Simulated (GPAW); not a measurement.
Computed results, one entry a study. Some values are withheld and marked by numbers in brackets.

```json
{"subject": "Screening of a field by TiSi2As4 monolayer", "lattice_ang": [[3.7082, -0.0, 0.0], [-1.8541, 3.2114, 0.0], [0.0, 0.0, 23.8992]], "atoms": [["As", 0.0, 0.0, 0.2929], ["Si", 0.3333, 0.6667, 0.3388], ["As", 0.3333, 0.6667, 0.438], ["Ti", 1.0, 1.0, 0.5], ["As", 0.3333, 0.6667, 0.562], ["Si", 0.3333, 0.6667, 0.6612], ["As", 1.0, 0.0, 0.7071]], "method": "GPAW, PAW setups; slab in vacuum (and 2 further levels or steps)", "program": "GPAW 26.7.0", "settings_of_one_run": "mode pw, cutoff 400 eV, PBE, k mesh (9, 9), fermi-dirac smearing, smearing width 0.05 eV, nbands 200, dipole on, probe 4.8 Å, vac 7 Å", "cost": "10 runs, 43 min in all on 1 thread of INTEL XEON PLATINUM 8581C at 2.10GHz (Emerald Rapids), shared host (the runs of this entry)", "notes": "The runs had no spin polarisation, so a magnetic state, which thin layers of d-metal atoms can have, wasn’t tested. The layer’s cell and atoms come from the relaxation; spin-orbit coupling and temperature are left out.", "results": {"work_function_upper_and_lower_face": "5.054 and 5.062 eV", "dipole_along_the_normal": "4.1e-4 e Å, near the numerical noise", "induced_dipole_per_field": "[1]", "out_of_plane_polarisability_per_area_alpha_eps_0_a": "12.0 Å"}}
```

Q: Give the missing entries.

[1] induced dipole per field (TiSi2As4 monolayer): 0.791 e Å per V/Å. The field induces 0.791 e Å per V/Å, a polarisable thickness α/(ε0 A) of 12.0 Å beside 9.90 Å between the outermost nuclei. A perfect conductor would give the distance between its two image planes; a dielectric of thickness t gives t(1 - 1/ε).

[Logs are printed without paths, hosts, clocks, repeated set-up lines and the standing remarks that a program may print on its own settings, such as how far it seeks lower states.]

[Hosts, paths, dates, database ids (printed as entryN), source tags and the programs' standing remarks are cut or masked in the printed files.]
